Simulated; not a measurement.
# Simulated STM of Nb2COS MXene, 3 layers, AB, part 2 of 3

Wanted: filled- and empty-state images of Nb2COS MXene, 3 layers, AB.

Plane-wave DFT, r2SCAN-D4, built-in PAW (the session's first sound run).

So far. Step 2 (Relaxing the slab): The lattice constant a goes from 3.151 to 3.192 Å.

## (3) Band densities for the images

This step: plane-wave DFT, r2SCAN-D4, built-in PAW; Tersoff-Hamann images.

In the Tersoff-Hamann model the current follows the density of the states between the Fermi level and the bias, at the tip's place. That density is a faint tail, so the mesh is dense, empty bands are added and converged tightly, and narrow windows give the spectrum.

The cell differs from the one that the last finished run ended in (c 74.976 → 38.520 Å).

The input, input.yaml:

```yaml
crystal:
  lattice:
    - [3.1921195702, 0.0, 0.0]
    - [-1.5960597851, 2.7644566397, 0.0]
    - [0.0, 0.0, 38.5199768759]
  atoms:
    - { symbol: S, position: [0.3333333333, 0.6666666667, 0.2206647223] }
    - { symbol: Nb, position: [0.6666666667, 0.3333333333, 0.2634433705] }
    - { symbol: C, position: [0.0, 0.0, 0.2953953418] }
    - { symbol: Nb, position: [0.3333333333, 0.6666666667, 0.3273875664] }
    - { symbol: O, position: [0.6666666667, 0.3333333333, 0.3539106297] }
    - { symbol: S, position: [0.6666666667, 0.3333333333, 0.4393346673] }
    - { symbol: Nb, position: [0.0, 0.0, 0.4821007389] }
    - { symbol: C, position: [0.3333333333, 0.6666666667, 0.5140526255] }
    - { symbol: Nb, position: [0.6666666667, 0.3333333333, 0.5460176582] }
    - { symbol: O, position: [0.0, 0.0, 0.5725401186] }
    - { symbol: S, position: [0.3333333333, 0.6666666667, 0.6461152205] }
    - { symbol: Nb, position: [0.6666666667, 0.3333333333, 0.6888208877] }
    - { symbol: C, position: [0.0, 0.0, 0.7208043428] }
    - { symbol: Nb, position: [0.3333333333, 0.6666666667, 0.7527940691] }
    - { symbol: O, position: [0.6666666667, 0.3333333333, 0.7793352777] }
kpoints:
  mp_grid: { grid: [24, 24, 1] }
hamiltonian:
  xc: r2scan
  dispersion: d4
scf:
  occupations: { method: fermi_dirac, width: 0.05 }
  convergence: { dr2_threshold: 1.0e-09 }
  n_extra_bands: 24
efield:
  axis: 3
  dipole_correction: true
  ramp_position: 0.97
  ramp_width: 0.06
output:
  band_densities:
    - { e_range: [-0.8, 0] }
    - { e_range: [-2.0, 0] }
    - { e_range: [-3.0, 0] }
    - { e_range: [0, 0.8] }
    - { e_range: [0, 2.0] }
    - { e_range: [0, 3.0] }
    - { e_range: [-3.0, -2.8] }
    - { e_range: [-2.8, -2.6] }
    - { e_range: [-2.6, -2.4] }
    - { e_range: [-2.4, -2.2] }
    - { e_range: [-2.2, -2.0] }
    - { e_range: [-2.0, -1.8] }
    - { e_range: [-1.8, -1.6] }
    - { e_range: [-1.6, -1.4] }
    - { e_range: [-1.4, -1.2] }
    - { e_range: [-1.2, -1.0] }
    - { e_range: [-1.0, -0.8] }
    - { e_range: [-0.8, -0.6] }
    - { e_range: [-0.6, -0.4] }
    - { e_range: [-0.4, -0.2] }
    - { e_range: [-0.2, 0.0] }
    - { e_range: [0.0, 0.2] }
    - { e_range: [0.2, 0.4] }
    - { e_range: [0.4, 0.6] }
    - { e_range: [0.6, 0.8] }
    - { e_range: [0.8, 1.0] }
    - { e_range: [1.0, 1.2] }
    - { e_range: [1.2, 1.4] }
    - { e_range: [1.4, 1.6] }
    - { e_range: [1.6, 1.8] }
    - { e_range: [1.8, 2.0] }
    - { e_range: [2.0, 2.2] }
    - { e_range: [2.2, 2.4] }
    - { e_range: [2.4, 2.6] }
    - { e_range: [2.6, 2.8] }
    - { e_range: [2.8, 3.0] }
  band_residual_tolerance: 0.0001
  dos: { projected: true, e_range: [-5, 4] }
  write_potential: true
  write_density: true
  volumetric_format: npy
```

Launch:

```sh
$ dft run input.yaml --threads 4 --pin off --max-ram 12288MiB --backend cpu --events-out ev --progress --plain --runs-dir out
```

Numbers of over 12 decimals in the logs are rounded to 6 here.

Output:

```text
[...]
Crystal: 15 atoms, lattice volume = 339.919 Å³
Basis set: ecut = 500 eV, 8607 PW (Γ), exchange–correlation on 96×96×1152 points (64 copies of the dense FFT grid, shifted against one another)
Bands: 87, of which v1, the nominal top of the filled ones, is band 63 counted from 1 (62 counted from 0)
Symmetry: 6 space group operations
[...]
k-points: 61 of 576 (time reversal used)
[...]
SCF iter   1: F=—  HF=-32574.902483 eV  |F-HF|=—  |Δ(HF+E_count)|=         —  Δρ=1.78e-2  dr2=5.90e1  dr2_τ=8.98e-1  ethr=1.77e-3  p=0.087 e·Å  D=4.63e-2 V/Å  ΔV_dip=-1.78 eV  dr2_dipole=5.67e1  V_vac-E_F(+/−)=4.48/6.26 eV  ⟨swp⟩=8.1  Hψ=27434  notcnv=0  defer=489
efield: sawtooth ramp at fractional position 0.9700 (set: `efield.ramp_position`, or a place that a band, a saddle search or an elastic batch's reference lends), width 0.0600; the density the first Hamiltonian is built on has a dipole p = 0.087 e·Å; the dipole correction subtracts the counter field D = 4.63e-2 V/Å, which shifts the + side's vacuum level by -1.78 eV against the − side's; the planar-averaged density in the ramp window peaks in size at 5.1e-5 e/Å³
[...]
SCF iter   2: F=—  HF=-32574.427451 eV  |F-HF|=—  |Δ(HF+E_count)|=   4.75e-1  Δρ=1.11e-2  dr2=2.45e0  dr2_τ=1.49e-1  ethr=1.77e-3  p=0.009 e·Å  D=4.93e-3 V/Å  ΔV_dip=-0.19 eV  dr2_dipole=7.14e-2  V_vac-E_F(+/−)=5.68/5.87 eV  ⟨swp⟩=2.6  Hψ=8997  notcnv=0  defer=866
[...]
SCF iter  18: F=-32574.329922 eV  HF=-32574.329922 eV  |F-HF|=1.71e-10  |Δ(HF+E_count)|=  7.64e-11  Δρ=4.89e-8  dr2=8.36e-11  dr2_τ=9.27e-13  ethr=1.00e-12  p=0.003 e·Å  D=1.58e-3 V/Å  ΔV_dip=-0.06 eV  dr2_dipole=1.78e-12  V_vac-E_F(+/−)=5.56/5.63 eV  ⟨swp⟩=1.0  Hψ=5570  notcnv=0
SCF 1 converged in 18 iterations: F = -32574.329922 eV  dr2 = 8.36e-11
[...]
NSCF: frozen V_eff on 7 k-points
efield: sawtooth ramp at fractional position 0.9700 (kept from the solve that this one continues, or follows in the run), width 0.0600; the density the first Hamiltonian is built on has a dipole p = 0.003 e·Å; the dipole correction subtracts the counter field D = 1.58e-3 V/Å, which shifts the + side's vacuum level by -0.06 eV against the − side's; the planar-averaged density in the ramp window peaks in size at 3.0e-6 e/Å³
[...]
SCF converged after 18 iterations
an eigenvalue changed by more than its tolerance at an iteration that met the thresholds in force, so the SCF went on 2 times, its first undamped step at iteration 13: the last check found none over its tolerance
Free energy (F): -32574.329922 eV
[...]
Internal energy: -32574.289887 eV  (E = F + TS)
E sigma→0 (E₀):  -32574.309905 eV
Entropy (-TS):   -0.040035 eV (-2.669 meV/atom)
Fermi energy:    5.944802 eV
Dipole field:    D = 0.001581 V/Å  (p = 0.002969 e·Å, saw-weighted, corrected)
Work function:   Φ+ = 5.5644 eV   Φ− = 5.6253 eV
Levels:          The Fermi level and band energies are counted from a zero that moves with the ramp; work functions are not
[...]
--- Band table (eV; the first three rows and the last of 61) ---
  k-point 0: bands = [... 59 lower, 5.1604, 5.3149, 5.3149, 5.3342, 5.3342, 5.3465, 5.3465, 5.7598, ... 20 higher]
  k-point 1: bands = [... 59 lower, 4.9032, 5.4382, 5.4487, 5.4648, 5.5932, 5.6017, 5.6122, 5.9123, ... 20 higher]
  k-point 2: bands = [... 59 lower, 4.6095, 5.3492, 5.3734, 5.3957, 5.9042, 5.9079, 5.9185, 6.2199, ... 20 higher]
  k-point 60: bands = [... 59 lower, 2.4890, 6.4850, 6.4897, 6.4951, 6.7158, 6.7196, 6.7240, 7.4114, ... 20 higher]
--- Band densities, each state counted as filled ---
  window                                       electrons  max residual (eV)  cut levels
  e_range: [-0.8, 0]                            3.006944             2.5e-6           0
  e_range: [-2, 0]                              8.027778             3.0e-6           0
  e_range: [-3, 0]                             15.340278             3.0e-6           0
  e_range: [0, 0.8]                             3.774306             4.7e-5           0
  e_range: [0, 2]                              14.836806             4.7e-5           0
  e_range: [0, 3]                              28.013889             4.7e-5           0
  e_range: [-3, -2.8]                           1.208333             1.9e-6           0
  e_range: [-2.8, -2.6]                         2.107639             2.5e-6           0
  e_range: [-2.6, -2.4]                         1.718750             2.3e-6           0
  e_range: [-2.4, -2.2]                         0.982639             2.3e-6           0
  e_range: [-2.2, -2]                           1.295139             2.4e-6           0
  e_range: [-2, -1.8]                           1.145833             3.0e-6           0
  e_range: [-1.8, -1.6]                         0.750000             2.9e-6           0
  e_range: [-1.6, -1.4]                         0.854167             2.4e-6           0
  e_range: [-1.4, -1.2]                         0.687500             2.6e-6           0
  e_range: [-1.2, -1]                           0.833333             2.4e-6           0
  e_range: [-1, -0.8]                           0.750000             2.1e-6           0
  e_range: [-0.8, -0.6]                         1.076389             2.2e-6           0
  e_range: [-0.6, -0.4]                         0.923611             2.0e-6           0
  e_range: [-0.4, -0.2]                         0.416667             2.0e-6           0
  e_range: [-0.2, 0]                            0.590278             2.5e-6           0
  e_range: [0, 0.2]                             1.253472             5.6e-6           0
  e_range: [0.2, 0.4]                           0.916667             1.4e-5           0
  e_range: [0.4, 0.6]                           0.708333             4.7e-5           0
  e_range: [0.6, 0.8]                           0.895833             3.2e-5           0
  e_range: [0.8, 1]                             0.937500             1.6e-5           0
  e_range: [1, 1.2]                             0.645833             1.6e-5           0
  e_range: [1.2, 1.4]                           2.281250             4.2e-5           0
  e_range: [1.4, 1.6]                           2.583333             3.1e-5           0
  e_range: [1.6, 1.8]                           3.208333             2.7e-5           0
  e_range: [1.8, 2]                             1.406250             9.9e-6           0
  e_range: [2, 2.2]                             0.916667             1.5e-5           0
  e_range: [2.2, 2.4]                           2.125000             3.0e-5           0
  e_range: [2.4, 2.6]                           2.750000             3.4e-5           0
  e_range: [2.6, 2.8]                           4.000000             4.6e-5           0
  e_range: [2.8, 3]                             3.385417             3.9e-5           0
```

Elapsed: 4.5 min, on 4 threads of Arm Neoverse V1, shared host; peak memory 3.2 GiB.

This step gave:

```yaml
energy_at_zero_smearing: -32574.3099 eV
work_function_upper_face: 5.564 eV
work_function_lower_face: 5.625 eV
dipole_along_the_normal: 0.002969 e·Å
decay_constant_at_minus_0p8_v: 1.420 Å⁻¹
decay_constant_at_minus_2_v: 1.475 Å⁻¹
decay_constant_at_minus_3_v: 1.502 Å⁻¹
decay_constant_at_plus_0p8_v: 1.248 Å⁻¹
decay_constant_at_plus_2_v: 1.230 Å⁻¹
decay_constant_at_plus_3_v: 1.043 Å⁻¹
step_between_the_vacuum_levels: -0.06089 eV
```

Tip height over the top atom over a1 and a2. Constant current at the density 1.705e-06 e/Å^3, sample bias +0.8 V.

Ten even steps from '0' (3.46 Å) to '9' (3.56 Å):
```
000011223333333322110000
000111122222222211110000
001111111111111111110000
111111111111111111111111
111111000000001111112222
221110000000001112222222
322110000000011223333333
332110000000112334444444
432110000001123445555554
432110000011234566666665
432110000112345677777765
432110001123456788888765
432110011234567889988765
432111112345678999998765
432111123456789999998765
321111123467889999988764
321111234567899999987654
211111234567899999876543
111111234567889988765432
100012234567888887654322
000012234567777776543221
000012234566666665432210
000012234455555544322100
000011233444444433211000
```
Columns: a1 from 0 to 0.958; rows upwards: a2 from 0 to 0.958.

Tip height over the top atom over a1 and a2. Constant current at the density 1.681e-05 e/Å^3, sample bias +3 V.

Ten even steps from '_' (3.461 Å) to '@' (3.530 Å):
```
______..::--====++************++====--::..______
____..::::--==++++**********++++==--::::..______
....::::--====++************++====--::::....____
..::::--====++**************++====--::::........
::----====++++************++++====----::::::::::
--======++++**************++++======------------
====++++********####********++++================
++++++********######********++++++++++++++++++++
**************####******************************
**********************************##########****
##************************######################
##**********************######%%%%%%%%%%%%%%####
##********++++********####%%%%%%@@@@@@@@%%%%%%##
****++++++++++++++****####%%%%@@@@@@@@@@%%%%####
**++++========++++****##%%%%@@@@@@@@@@@@%%%%##**
++==============++****##%%@@@@@@@@@@@@@@%%##****
====--------====++**####%%@@@@@@@@@@@@%%####**++
----::::::----==++**####%%@@@@@@@@@@%%####**++==
::::::::::::--==++**####%%@@@@@@@@%%####**++==--
..........::--==++**####%%%%%%%%%%####**++==--::
..____....::--==++**####%%%%%%%%####**++==--::..
________..::--==++****####%%####****++==--::..__
________..::--==++****########****++==--::..____
______....::--==++****######****++==--::....____
```
Columns: a1 from 0 to 0.958; rows upwards: a2 from 0 to 0.958.

Tip height over the top atom over a1 and a2. Constant current at the density 5.348e-07 e/Å^3, sample bias -0.8 V.

Ten even steps from '_' (3.42 Å) to '@' (3.57 Å):
```
================================================
==========--------------------------============
======--------::::::::::::::::--------==========
======----::::::..........::::::----============
====----::::......____......::::----====++++++++
====----::....__________....::----====++++++++++
====--::::..____________..::::--====++++****++++
++==--::....__________....::--==++++**********++
++==--::..____________..::--==++++****####****++
++==--::..__________..::--==++****##########****
++==--::....____....::--==++**####%%%%%%%%####**
++==--::..........::--==++**####%%%%%%%%%%####**
++==--::::....::::--==++**##%%%%@@@@@@@@%%%%##**
++==--::::::::::--==++**##%%%%@@@@@@@@@@%%%%##**
++==----::::----==++**####%%@@@@@@@@@@@@%%####**
++==----------==++++**##%%@@@@@@@@@@@@@@%%##**++
====--------====++**##%%%%@@@@@@@@@@@@%%%%##**++
======--======++****##%%%%@@@@@@@@@@%%%%##****++
============++++**####%%%%@@@@@@@@%%%%####**++++
==========++++****####%%%%%%%%%%%%%%####****++++
==========++++******######%%%%######******++++==
==========++++++******##########******++++++====
==========++++++++++************++++++++++======
================++++++++++++++++++==============
```
Columns: a1 from 0 to 0.958; rows upwards: a2 from 0 to 0.958.

Tip height over the top atom over a1 and a2. Constant current at the density 2.155e-06 e/Å^3, sample bias -3 V.

Ten even steps from '_' (3.37 Å) to '@' (3.60 Å):
```
================================================
================--------------==================
==========--------::::::::--------==========++++
++======----::::::......::::::----======++++++++
++====----::::............::::----====++++++++++
++====--::::..__________..::::--====++++++**++++
++====--::..____________..::--====++++********++
++==----::..__________..::----==++******##******
++==--::....________....::--==++****########****
++==--::....______....::--==++**####%%%%%%####**
++==--::....____....::--==++**##%%%%%%%%%%%%##**
++==--::::......::::--==++**##%%%%%%@@%%%%%%##**
++==----::::::::----==++**##%%%%@@@@@@@@%%%%##**
++==----::::::----==++**##%%%%@@@@@@@@@@%%%%##**
++====--------====++**##%%%%@@@@@@@@@@@@%%%%##**
++====------====++**##%%%%@@@@@@@@@@@@@@%%%%##**
++============++****##%%%%@@@@@@@@@@@@%%%%##****
++==========++++**##%%%%@@@@@@@@@@@@@@%%%%##**++
++========++++****##%%%%%%@@@@@@@@%%%%%%##****++
++======++++++**####%%%%%%%%%%%%%%%%%%####**++++
========++++******####%%%%%%%%%%%%####******++++
======++++++++******##############******++++++++
======++++++++++********************++++++++++==
========++++++++++++++++++++++++++++++++++======
```
Columns: a1 from 0 to 0.958; rows upwards: a2 from 0 to 0.958.

Density over a1 and a2. Constant height 3.5 Å over the top atom, sample bias -2 V.

Ten even steps from '0' (1.00 × 1e-6 e/Å³) to '9' (1.89 × 1e-6 e/Å³):
```
444444333333333333444444
444333333222223333334444
443333222211222233334444
443322211111112223344444
443321110000111233444444
433221100000112233445554
433211000000112334555555
433210000000123345566655
432210000001223456666665
432110000011234566777665
432110000112345677887765
432211111223456788888765
432211112234567889988765
433221223345678999998765
433222233456789999998765
433323334567889999988765
433333345667899999987665
443334455678899999887655
443344456678889988876654
444444556677888887766554
444444556667777776665544
444444555666666666555444
444444455555555555544444
444444444444444444444444
```
Columns: a1 from 0 to 0.958; rows upwards: a2 from 0 to 0.958.

Table of local density of states 4 A over the top atom by energy, zero at the Fermi level; values in e/(Å³ eV):

```csv
energy (eV),mean over the cell,over O (atom 15),over Nb (atom 14),over C (atom 13)
-2.90,6.3e-8,1.1e-7,3.3e-8,5.2e-8
-2.70,1.7e-7,2.5e-7,1.0e-7,1.6e-7
-2.30,1.7e-7,2.0e-7,1.6e-7,1.6e-7
-2.10,2.2e-7,2.7e-7,1.8e-7,2.1e-7
-1.70,1.2e-7,1.4e-7,9.1e-8,1.1e-7
-1.50,1.6e-7,2.1e-7,1.0e-7,1.7e-7
-1.10,1.8e-7,2.2e-7,1.3e-7,1.9e-7
-0.90,1.7e-7,2.1e-7,1.3e-7,1.8e-7
-0.50,1.6e-7,1.9e-7,1.3e-7,1.7e-7
-0.30,3.8e-8,4.4e-8,3.4e-8,3.8e-8
-0.10,2.5e-7,2.7e-7,2.3e-7,2.4e-7
0.30,6.4e-7,6.9e-7,6.1e-7,6.2e-7
0.50,7.0e-7,7.7e-7,6.6e-7,6.8e-7
0.90,9.6e-7,1.0e-6,9.6e-7,9.0e-7
1.10,7.0e-7,7.5e-7,7.1e-7,6.4e-7
1.50,9.5e-7,9.0e-7,1.2e-6,8.0e-7
1.70,1.1e-6,1.0e-6,1.3e-6,1.1e-6
2.10,6.8e-7,7.5e-7,7.1e-7,6.0e-7
2.30,6.4e-7,7.5e-7,6.2e-7,5.5e-7
2.70,5.9e-6,6.3e-6,5.8e-6,5.6e-6
2.90,1.3e-5,1.3e-5,1.3e-5,1.3e-5
```

States from 0 to 3 eV. Planar mean of the window's density against height over the top atom:

```csv
height over the top atom (Å),planar mean of the window's density (e/Å³)
1.50,0.00196
1.75,1.0e-3
2.00,5.3e-4
2.25,2.9e-4
2.50,1.6e-4
2.75,8.8e-5
3.00,5.0e-5
3.25,2.9e-5
3.50,1.7e-5
3.75,9.9e-6
4.00,5.8e-6
4.25,3.5e-6
4.50,2.1e-6
4.75,1.3e-6
5.00,7.8e-7
5.25,4.8e-7
5.50,2.9e-7
5.75,1.8e-7
6.00,1.1e-7
6.25,7.1e-8
6.50,4.5e-8
6.75,2.8e-8
7.00,1.8e-8
```

(Continued in part 3 of 3.)

[Logs are printed without paths, hosts, clocks, repeated set-up lines and the standing remarks that a program may print on its own settings, such as how far it seeks lower states.]

[Hosts, paths, dates, database ids (printed as entryN), source tags and the programs' standing remarks are cut or masked in the printed files.]
